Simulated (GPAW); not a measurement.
**YNiC2 (Amm2): the Ni K absorption edge**

Aim: the near-edge shape at the Ni K edge of YNiC2 (Amm2), and what the core hole does to it.

Program: GPAW 26.7.0. Level of theory: X-ray absorption from dipole matrix elements to empty bands, plane-wave PAW LDA. Results are calculated unless marked as measured.

## Step 1: The starting structure

The structure is orthorhombic, space group Amm2 (No. 38). The conventional cell has a = 3.611 Å, b = 4.486 Å, c = 5.982 Å, α = 90.00°, β = 90.00°, γ = 90.00°. Nearest to Y lie 8 C at 2.64 to 2.67 Å and 6 Ni at 2.95 Å. Ni has 4 C at 1.93 to 1.98 Å and 6 Y at 2.95 Å nearest. C has 1 C at 1.37 Å and 2 Ni at 1.93 to 1.98 Å and 4 Y at 2.64 to 2.67 Å nearest. Farther neighbours are not listed.

As a file:

```
Y Ni C
1.0
     3.61052    0.00000    0.00000
     0.00000    2.24280    2.99123
     0.00000   -2.24280    2.99123
Y Ni C
1 1 2
Cartesian
  0.0000 0.0000 0.0188
  1.8053 0.0000 3.6698
  1.8053 -0.6846 1.8140
  1.8053 0.6846 1.8140
```

## Step 2: Ground state of the crystal

A plain self-consistent run shows whether there is a gap and which moments survive; both decide the set-up of the core-hole run.

Contents of scf.py:

```python
import numpy as np
from ase import Atoms
from ase.parallel import parprint, paropen
from gpaw import GPAW, PW, FermiDirac, Mixer, MixerDif, setup_paths
from gpaw.test import gen
setup_paths.insert(0, '.')
gen('Ni', name='nch1s', xcname='LDA', corehole=(1, 0, 0), write_xml=True)
from gpaw.mpi import world
world.barrier()

atoms = Atoms('YNiC2',
    cell=[[3.61051776, 0, 0],
     [0, 2.24279581, 2.99123466],
     [0, -2.24279581, 2.99123466]],
    scaled_positions=[[0, 0.00313647, 0.00313647],
     [0.5, 0.61343209, 0.61343209],
     [0.5, 0.15059106, 0.45584038],
     [0.5, 0.45584038, 0.15059106]],
    magmoms=[0.0, 2.0, 0.0, 0.0],
    pbc=True)
atoms.calc = calc = GPAW(legacy_gpaw=True, mode=PW(430), xc='LDA', setups={1: 'nch1s'},
    kpts={'size': (7, 7, 7), 'gamma': True}, occupations=FermiDirac(0.05),
    charge=0, mixer=MixerDif(0.05, 8, 50), maxiter=150,
    convergence={'density': 0.0001}, txt='scf.txt')
energy = atoms.get_potential_energy() + calc.get_reference_energy()
ef = calc.get_fermi_level()
out = dict(energy=energy, fermi=ef, forces=atoms.get_forces().tolist(), magmoms=atoms.get_magnetic_moments().tolist())
parprint(f'all-electron energy {energy:.4f} eV, Fermi level {ef:.4f} eV')
ev = np.array([[calc.get_eigenvalues(k, s) for k in range(len(calc.get_ibz_k_points()))] for s in range(calc.get_number_of_spins())])
out['homo'], out['lumo'], out['counts'] = ev[ev < ef].max(), ev[ev > ef].min(), sorted(set((ev < ef).sum((0, 2)).tolist()))
out['filled'] = (ev[:, 0] < ef).sum(1).tolist()
import json
with paropen('out.json', 'w') as f:
    json.dump(out, f)
```

Run with:

```
$ OMP_NUM_THREADS=1 mpirun -n 2 gpaw python scf.py
```

Numbers of over 12 decimals in the logs are rounded to 6 here.

Log:

```text
Input parameters:
  convergence: {density: 0.0001}
  kpts: {gamma: True,
         size: (7, 7, 7)}
  maxiter: 150
  mixer: {backend: pulay,
          beta: 0.05,
          method: difference,
          nmaxold: 8,
          weight: 50}
  mode: {ecut: 430.0,
         name: pw}
  occupations: {fixmagmom: False,
                name: fermi-dirac,
                width: 0.05}
  setups: {1: nch1s}

Initialize ...

[... PAW data sets ...]

Reference energy: -135326.087369  # eV

Spin-polarized calculation.
Initial magnetic moment: 2.000000

[... convergence settings ...]
Symmetries present (total): 4
  [... symmetry matrices ...]

343 k-points: 7 x 7 x 7 Monkhorst-Pack grid
64 k-points in the irreducible part of the Brillouin zone
       k-points in crystal coordinates                weights
   0:     0.00000000    0.00000000    0.00000000          1/343
   1:     0.00000000    0.14285714   -0.14285714          2/343
   2:     0.00000000    0.14285714    0.00000000          4/343
   3:     0.00000000    0.14285714    0.14285714          2/343
   4:     0.00000000    0.28571429   -0.28571429          2/343
   5:     0.00000000    0.28571429   -0.14285714          4/343
   6:     0.00000000    0.28571429    0.00000000          4/343
   7:     0.00000000    0.28571429    0.14285714          4/343
   8:     0.00000000    0.28571429    0.28571429          2/343
   9:     0.00000000    0.42857143   -0.42857143          2/343
          ...
  63:     0.42857143    0.42857143    0.42857143          4/343

Wave functions: Plane wave expansion
  Cutoff energy: 430.000 eV
  Number of coefficients (min, max): 966, 1000
  Pulay-stress correction: 0.000000 eV/Ang^3 (de/decut=0.000000)
  Using FFTW library
  Wavefunction extrapolation:
    Improved wavefunction reuse through dual PAW basis

Occupation numbers: Fermi-Dirac:
  width: 0.0500  # eV

Eigensolver
   Davidson(niter=2)

Densities:
  Coarse grid: 18*18*18 grid
  Fine grid: 36*36*36 grid
  Total Charge: 0.000000

Density mixing:
  Method: difference
  Backend: pulay
  Linear mixing parameter: 0.05
  old densities: 8
  Width of damping distribution: 1.1
  Damping of long wavelength oscillations: 50

[... Hamiltonian set-up ...]
Number of atoms: 4
Number of atomic orbitals: 33
Number of bands in calculation: 27
Number of valence electrons: 35
Bands to converge: occupied

... initialized

Initializing position-dependent things.

Density initialized from atomic densities
Creating initial wave functions:
  27 bands from LCAO basis set

            Ni

           CC

       Y

Atomic positions and initial magnetic moments

Positions:
   0 Y      0.000000    0.000000    0.018764    ( 0.0000,  0.0000,  0.0000)
   1 Ni     1.805259   -0.000000    3.669839    ( 0.0000,  0.0000,  2.0000)
   2 C      1.805259   -0.684612    1.813979    ( 0.0000,  0.0000,  0.0000)
   3 C      1.805259    0.684612    1.813979    ( 0.0000,  0.0000,  0.0000)

Unit cell:
           periodic     x           y           z      points  spacing
  1. axis:    yes    3.610518    0.000000    0.000000    18     0.2006
  2. axis:    yes    0.000000    2.242796    2.991235    18     0.1994
  3. axis:    yes    0.000000   -2.242796    2.991235    18     0.1994

  Lengths:   3.610518   3.738665   3.738665
  Angles:   73.724343  90.000000  90.000000

Effective grid spacing dv^(1/3) = 0.2025

iter:   1   -36.804033                   +2.0032
iter:   2   -36.843606   -0.68  -1.16    +0.8637
iter:   3   -35.715463   -1.11  -1.23    +0.1538
iter:   4   -35.533342   -1.78  -1.51    +0.0986
iter:   5   -35.532428   -2.68  -1.63    +0.0126
iter:   6   -35.628217   -1.95  -1.65    +0.0029
iter:   7   -35.519081   -2.25  -1.80    -0.0022
iter:   8   -35.521721   -3.53  -2.37    -0.0003
iter:   9   -35.515261c  -3.25  -2.31    +0.0002
iter:  10   -35.513939c  -4.73  -2.84    +0.0001
iter:  11   -35.513975c  -4.48  -3.21    +0.0001
iter:  12   -35.513813c  -5.29  -3.19    +0.0000
iter:  13   -35.513808c  -6.07  -3.90    +0.0000
iter:  14   -35.513806c  -6.11  -3.89    -0.0000
iter:  15   -35.513806c  -7.35  -4.50c   -0.0000
iter:  16   -35.513806c  -7.95c -4.61c   -0.0000

Converged after 16 iterations.

Dipole moment: (-0.000000, -0.000000, -3.556408) |e|*Ang

Total magnetic moment: (0.000000, 0.000000, -0.000000)
Local magnetic moments:
   0 Y  ( 0.000000,  0.000000,  0.000000)
   1 Ni ( 0.000000,  0.000000, -0.000001)
   2 C  ( 0.000000,  0.000000, -0.000000)
   3 C  ( 0.000000,  0.000000, -0.000000)

Energy contributions relative to reference atoms: (reference = -135326.087369)

Kinetic:        +20.394904
Potential:      -18.498055
External:        +0.000000
XC:             -37.211793
Entropy (-ST):   -0.009421
Local:           -0.194151
SIC:             +0.000000
--------------------------
Free energy:    -35.518516
Extrapolated:   -35.513806

Spin contamination: 0.000001 electrons
Showing only first 2 kpts
                      Up                     Down
 Kpt  Band  Eigenvalues  Occupancy  Eigenvalues  Occupancy
  0    15      7.17699    1.00000      7.17699    1.00000
  0    16      8.01919    1.00000      8.01919    1.00000
  0    17      9.64935    0.00033      9.64935    0.00033
  0    18      9.70699    0.00010      9.70699    0.00010

  1    15      7.06032    1.00000      7.06032    1.00000
  1    16      7.72510    1.00000      7.72510    1.00000
  1    17      9.96533    0.00000      9.96533    0.00000
  1    18     10.61354    0.00000     10.61354    0.00000

Fermi level: 9.24841

No gap
No difference between direct/indirect transitions

Forces in eV/Ang:
  0 Y     0.00000    0.00000    0.02501
  1 Ni    0.00000    0.00000    0.09758
  2 C     0.00000    0.03152   -0.06394
  3 C    -0.00000   -0.03152   -0.06394
Scalar-relativistic atomic LDA calculation for Ni (Nickel, Z=28)
Core hole in 1s state (1s occupation: 2.0)
600 radial gridpoints.
|------------------------------------------------|
|------------------------------------------------|
[... the atom generator's iteration count ...]

Energy contributions:
-------------------------
Kinetic:    +1537.751258
XC:           -60.699976
Potential:  -2994.820198
-------------------------
Total:      -1517.768916

state      eigenvalue         ekin         rmax
-----------------------------------------------
1s^2.0 :  -301.035028   388.934024        0.035
2s^2.0 :   -35.997604    72.392377        0.205
2p^6.0 :   -31.023259    70.728959        0.165
3s^2.0 :    -4.059448    15.962886        0.640
3p^6.0 :    -2.618967    14.035345        0.646
3d^8.0 :    -0.335915     8.991402        0.627
4s^2.0 :    -0.215280     1.327822        2.220
4p^0.0 :    -0.049170     0.563687        3.144
-----------------------------------------------
(units: Bohr and Hartree)

Generating PAW setup
Kinetic energy of the core from tauc = 1391.507298
Cutoffs:
rc(s)=2.200
rc(p)=2.280
rc(d)=2.150
rc(vbar)=2.220
rc(comp)=2.180
rc(nct)=2.280

Kinetic energy of the core states: 1378.952329
Charge: 0.0
Core electrons: 12.0
Valence electrons: 16.0
Pseudo-core charge: 0.043714
Shape function alpha=2.104
Pseudo-electron charge 4.284307
state    eigenvalue         norm
--------------------------------
4s(2) :    -0.215280     1.060160
*s    :     0.784720
3p(6) :    -2.618967     0.052480
4p(0) :    -0.049170     1.003908
3d(8) :    -0.335915     0.225674
*d    :     0.664085
--------------------------------

Diagonalizing with gridspacing h=0.050

state   all-electron     PAW
-------------------------------
4s:      -0.215280    -0.215531
3p:      -2.618967    -2.619713
3d:      -0.335915    -0.336667
*f:                    0.071842
-------------------------------
all-electron energy -135361.6012 eV, Fermi level 9.2484 eV
```

Elapsed: 74 s, on 2 MPI ranks of Arm Neoverse N1, shared host; peak memory 0.24 GiB; 2.5 min of CPU time.

The mesh shows no gap, so the system is treated as a metal and the core electron is put at the Fermi level (neutral cell).

## Step 3: Spectrum without a core hole, Ni atom 2

This cheap baseline ignores the attraction of the hole: it shows the absorber's empty states as they are in the ground state. The data set with a hole of occupation 0 only carries the core orbital.

The absorber has 2 C at 1.93 Å and 2 C at 1.98 Å (4-fold, site symmetry mm2).

Contents of xas.py:

```python
import numpy as np
from ase import Atoms
from ase.parallel import parprint, paropen
from gpaw import GPAW, PW, FermiDirac, Mixer, MixerDif, setup_paths
from gpaw.test import gen
setup_paths.insert(0, '.')
gen('Ni', name='nch1s', xcname='LDA', corehole=(1, 0, 0), write_xml=True)
from gpaw.mpi import world
world.barrier()

atoms = Atoms('YNiC2',
    cell=[[3.61051776, 0, 0],
     [0, 2.24279581, 2.99123466],
     [0, -2.24279581, 2.99123466]],
    scaled_positions=[[0, 0.00313647, 0.00313647],
     [0.5, 0.61343209, 0.61343209],
     [0.5, 0.15059106, 0.45584038],
     [0.5, 0.45584038, 0.15059106]],
    magmoms=[0.0, 2.0, 0.0, 0.0],
    pbc=True)
atoms.calc = calc = GPAW(legacy_gpaw=True, mode=PW(430), xc='LDA', setups={1: 'nch1s'},
    kpts={'size': (9, 10, 10), 'gamma': True}, occupations=FermiDirac(0.1),
    charge=0, mixer=MixerDif(0.05, 8, 50), maxiter=150,
    convergence={'density': 0.0001}, txt='scf.txt')
energy = atoms.get_potential_energy() + calc.get_reference_energy()
ef = calc.get_fermi_level()
out = dict(energy=energy, fermi=ef, forces=atoms.get_forces().tolist(), magmoms=atoms.get_magnetic_moments().tolist())
parprint(f'all-electron energy {energy:.4f} eV, Fermi level {ef:.4f} eV')
ev = np.array([[calc.get_eigenvalues(k, s) for k in range(len(calc.get_ibz_k_points()))] for s in range(calc.get_number_of_spins())])
out['homo'], out['lumo'], out['counts'] = ev[ev < ef].max(), ev[ev > ef].min(), sorted(set((ev < ef).sum((0, 2)).tolist()))
out['filled'] = (ev[:, 0] < ef).sum(1).tolist()

from ase.units import Ha
from gpaw.xas import dipole_matrix_elements
nb = int(calc.get_number_of_electrons() / 2) + 42
top = nb
nscf = calc.fixed_density(kpts={'size': (5, 5, 5), 'gamma': True},
    convergence={'eigenstates': 1.0}, txt='nscf.txt')
nscf.diagonalize_full_hamiltonian(nbands=nb)
cell = atoms.cell.array
ops = [cell.T @ U.T @ np.linalg.inv(cell.T) for U in nscf.wfs.kd.symmetry.op_scc]
E = np.arange(-25, 34, 0.1)
fwhm = np.interp(E, [4, 25], [1.44, 3.5])
Y, X, zero, highest = 0, 0, 1e9, 1e9
for spin in range(nscf.get_number_of_spins()):
    wfs = nscf.wfs
    A = dipole_matrix_elements(wfs.setups[1])
    eps = np.zeros((wfs.kd.nibzkpts, nb))
    d = np.zeros((3, A.shape[1], wfs.kd.nibzkpts, nb), complex)
    for kpt in wfs.kpt_u:
        if kpt.s == spin and 1 in kpt.P_ani:
            eps[kpt.k] = kpt.eps_n * Ha
            d[:, :, kpt.k] = (kpt.weight * wfs.nspins / 2) ** 0.5 * np.inner(A, kpt.P_ani[1])
    world.sum(eps)
    world.sum(d)
    T = np.einsum('amkn,bmkn->abkn', d, d.conj()).real
    T = sum(np.einsum('ai,ijkn,bj->abkn', R, T, R) for R in ops) / len(ops)
    empty = eps > ef
    zero, highest = min(zero, eps[empty].min()), min(highest, eps[:, top - 1].min())
    lines = [(eps, T, empty)] if spin == 0 else lines + [(eps, T, empty)]
for eps, T, empty in lines:
    f = np.einsum('aakn->akn', T).reshape(3, -1)
    x = eps.ravel() - zero
    w = np.interp(x, E, fwhm) / 2.35482
    g = np.exp(-0.5 * ((E[:, None] - x) / w) ** 2) / (w * (2 * np.pi) ** 0.5)
    Y = Y + (f * empty.ravel()) @ g.T
    X = X + (f * ~empty.ravel()) @ g.T
out.update(E=E.round(2).tolist(), xas=Y.tolist(), xes=X.tolist(), zero=zero, valid=highest - zero, nk=len(eps), nb=nb)
for i in range(0, len(E), 10):
    parprint(f'{E[i]:7.2f}', *(f'{v:10.3e}' for v in Y[:, i]))
import json
with paropen('out.json', 'w') as f:
    json.dump(out, f)
```

Run with:

```
$ OMP_NUM_THREADS=1 mpirun -n 2 gpaw python xas.py
```

Log:

```text
Input parameters:
  convergence: {density: 0.0001}
  kpts: {gamma: True,
         size: (9, 10, 10)}
  maxiter: 150
  mixer: {backend: pulay,
          beta: 0.05,
          method: difference,
          nmaxold: 8,
          weight: 50}
  mode: {ecut: 430.0,
         name: pw}
  occupations: {fixmagmom: False,
                name: fermi-dirac,
                width: 0.1}
  setups: {1: nch1s}

Initialize ...

[...]
4s:      -0.215280    -0.215531
3p:      -2.618967    -2.619713
3d:      -0.335915    -0.336667
*f:                    0.071842
-------------------------------
all-electron energy -135361.5964 eV, Fermi level 9.2354 eV
 -25.00 5.876e-254 1.426e-254 4.781e-254
 -24.00 3.362e-244 8.332e-245 2.638e-244
 -23.00 1.228e-234 3.130e-235 9.280e-235
 -22.00 2.864e-225 7.579e-226 2.085e-225
[...]
32.00  3.794e-07  4.997e-07  4.158e-07
  33.00  3.379e-07  5.366e-07  3.899e-07
[key lines of the parts left out:]
Converged after 16 iterations.
Dipole moment: (-0.000000, -0.000000, -3.558818) |e|*Ang
Free energy:    -35.530298
Fermi level: 9.23538
```

Run time: 4.7 min. Hardware: 2 MPI ranks; peak memory 0.43 GiB.

The Ni K spectrum, Ni atom 2, no core hole (energy from the lowest empty level; intensity scaled to a mean of 1 over the first 20 eV; polarised curves are means over the symmetry-equivalent atoms):

```csv
E (eV),isotropic,ε ∥ x,ε ∥ y,ε ∥ z
-2.00,0.00,0.00,0.00,0.00
-1.25,0.01,0.03,0.01,0.00
-0.50,0.12,0.25,0.06,0.04
0.25,0.31,0.63,0.19,0.10
1.00,0.40,0.73,0.31,0.17
1.75,0.40,0.63,0.38,0.19
2.50,0.36,0.53,0.36,0.17
3.25,0.33,0.49,0.33,0.18
4.00,0.35,0.48,0.30,0.28
4.75,0.45,0.67,0.26,0.42
5.50,0.58,1.05,0.28,0.41
6.25,0.59,1.23,0.26,0.28
7.00,0.42,0.88,0.16,0.22
7.75,0.38,0.73,0.09,0.33
8.50,0.62,1.29,0.08,0.47
9.25,0.91,2.05,0.14,0.54
10.00,1.15,2.48,0.27,0.71
10.75,1.37,2.54,0.50,1.06
11.50,1.49,2.26,0.81,1.40
12.25,1.47,1.77,1.18,1.45
13.00,1.41,1.35,1.58,1.30
13.75,1.39,1.14,1.87,1.15
14.50,1.44,1.08,2.10,1.15
15.25,1.60,1.04,2.43,1.33
16.00,1.77,1.00,2.74,1.58
16.75,1.79,0.96,2.69,1.73
17.50,1.64,0.85,2.30,1.75
18.25,1.48,0.75,1.90,1.79
19.00,1.43,0.75,1.62,1.91
19.75,1.42,0.87,1.41,2.00
20.50,1.41,1.02,1.22,1.99
21.25,1.39,1.15,1.09,1.93
22.00,1.41,1.23,1.09,1.91
22.75,1.49,1.30,1.21,1.95
23.50,1.57,1.40,1.33,1.97
24.25,1.60,1.49,1.40,1.93
25.00,1.59,1.52,1.40,1.84
25.75,1.55,1.50,1.38,1.76
26.50,1.49,1.46,1.34,1.68
27.25,1.44,1.45,1.28,1.61
28.00,1.40,1.46,1.19,1.54
28.75,1.37,1.48,1.14,1.48
29.50,1.36,1.48,1.16,1.45
30.25,1.39,1.46,1.27,1.44
31.00,1.42,1.39,1.44,1.43
31.75,1.44,1.30,1.62,1.40
```

Main maxima below 30 eV (height): 1.3 eV (0.41), 5.9 eV (0.61), 11.7 eV (1.50), 16.4 eV (1.81) and 24.4 eV (1.61). A K edge sees empty p states. The first eV above the zero hold little dipole weight, as the lowest empty bands are of d character; the main edge, of 4p character, rises through 0.6 near 8 eV above the zero.

The same matrix elements for filled bands give the Ni K emission of Ni atom 2 (ground-state approximation; energy from the lowest empty level, largest value 1):

```csv
E (eV),emission
-24.00,0.00
-23.25,0.02
-22.50,0.03
-21.75,0.01
-21.00,0.00
-20.25,0.00
-19.50,0.00
-18.75,0.00
-18.00,0.00
-17.25,0.00
-16.50,0.03
-15.75,0.20
-15.00,0.35
-14.25,0.15
-13.50,0.01
-12.75,0.00
-12.00,0.00
-11.25,0.00
-10.50,0.01
-9.75,0.13
-9.00,0.38
-8.25,0.45
-7.50,0.40
-6.75,0.66
-6.00,0.97
-5.25,0.92
-4.50,0.59
-3.75,0.61
-3.00,0.93
-2.25,0.92
-1.50,0.79
-0.75,0.59
0.00,0.28
0.75,0.05
1.50,0.00
2.25,0.00
3.00,0.00
```

Emission maxima: -15.0 eV (0.35), -8.4 eV (0.46), -5.8 eV (1.00) and -2.8 eV (0.96).

## Step 4: Supercell without a hole, the energy reference

The photon energy needs a difference of total energies, so the cell and mesh of the coming hole run are first run without a hole.

scf.py, as its differences from that of step 2:

```diff
@@ -10,14 +10,26 @@
 
-atoms = Atoms('YNiC2',
-    cell=[[3.61051776, 0, 0],
-     [0, 2.24279581, 2.99123466],
-     [0, -2.24279581, 2.99123466]],
-    scaled_positions=[[0, 0.00313647, 0.00313647],
-     [0.5, 0.61343209, 0.61343209],
-     [0.5, 0.15059106, 0.45584038],
-     [0.5, 0.45584038, 0.15059106]],
-    magmoms=[0.0, 2.0, 0.0, 0.0],
+atoms = Atoms('Y4Ni4C8',
+    cell=[[-3.61051776, 4.48559162, 0],
+     [3.61051776, 4.48559162, 0],
+     [0, 0, -5.98246932]],
+    scaled_positions=[[0, 0, 0.99686353],
+     [0.25, 0.25, 0.49686353],
+     [0.5, 0.5, 0.99686353],
+     [0.75, 0.75, 0.49686353],
+     [0.75, 0.25, 0.38656791],
+     [0, 0.5, 0.88656791],
+     [0.25, 0.75, 0.38656791],
+     [0.5, 0, 0.88656791],
+     [0.67368767, 0.17368767, 0.69678428],
+     [0.92368767, 0.42368767, 0.19678428],
+     [0.17368767, 0.67368767, 0.69678428],
+     [0.42368767, 0.92368767, 0.19678428],
+     [0.82631233, 0.32631233, 0.69678428],
+     [0.07631233, 0.57631233, 0.19678428],
+     [0.32631233, 0.82631233, 0.69678428],
+     [0.57631233, 0.07631233, 0.19678428]],
+    magmoms=[0.0, 0.0, 0.0, 0.0, 2.0, 2.0, 2.0, 2.0, 0.0, 0.0, 0.0, 0.0, 0.0, 0.0, 0.0, 0.0],
     pbc=True)
-atoms.calc = calc = GPAW(legacy_gpaw=True, mode=PW(430), xc='LDA', setups={1: 'nch1s'},
-    kpts={'size': (7, 7, 7), 'gamma': True}, occupations=FermiDirac(0.05),
+atoms.calc = calc = GPAW(legacy_gpaw=True, mode=PW(430), xc='LDA', setups={4: 'nch1s'},
+    kpts={'size': (3, 3, 3), 'gamma': True}, occupations=FermiDirac(0.1),
     charge=0, mixer=MixerDif(0.05, 8, 50), maxiter=150,
```

Run with:

```
$ OMP_NUM_THREADS=1 mpirun -n 2 gpaw python scf.py
```

Log:

```text
Input parameters:
  convergence: {density: 0.0001}
  kpts: {gamma: True,
         size: (3, 3, 3)}
  maxiter: 150
  mixer: {backend: pulay,
          beta: 0.05,
          method: difference,
          nmaxold: 8,
          weight: 50}
  mode: {ecut: 430.0,
         name: pw}
  occupations: {fixmagmom: False,
                name: fermi-dirac,
                width: 0.1}
  setups: {4: nch1s}

Initialize ...

[...]
*s    :     0.784720
3p(6) :    -2.618967     0.052480
4p(0) :    -0.049170     1.003908
3d(8) :    -0.335915     0.225674
*d    :     0.664085
--------------------------------

Diagonalizing with gridspacing h=0.050

state   all-electron     PAW
-------------------------------
4s:      -0.215280    -0.215531
3p:      -2.618967    -2.619713
3d:      -0.335915    -0.336667
*f:                    0.071842
-------------------------------
all-electron energy -541446.4367 eV, Fermi level 9.2240 eV
[key lines of the parts left out:]
Converged after 19 iterations.
Dipole moment: (0.000000, -0.000000, -7.785518) |e|*Ang
Free energy:   -142.169101
Fermi level: 9.22401
```

The job ended after 4 min (2 MPI ranks; peak memory 0.45 GiB; 8 min of CPU time).

Reference energy: -541446.437 eV with the cores included.

(Continued in part 2 of 3.)

[Banner, clock and machine lines of the logs are left out without a mark of their own.]

[Logs are printed without paths, hosts, clocks, repeated set-up lines and the standing remarks that a program may print on its own settings, such as how far it seeks lower states.]

[Hosts, paths, dates, database ids (printed as entryN), source tags and the programs' standing remarks are cut or masked in the printed files.]

[Lists of maxima count a maximum above −3 eV only where it reaches 4 % of the highest in the window and stands out from its surroundings by 2 % of it (1.5 % where it reaches 55 %); shoulders and weaker maxima are passed over, and of the rest the first, up to two pre-edge ones and the few strongest are named.]
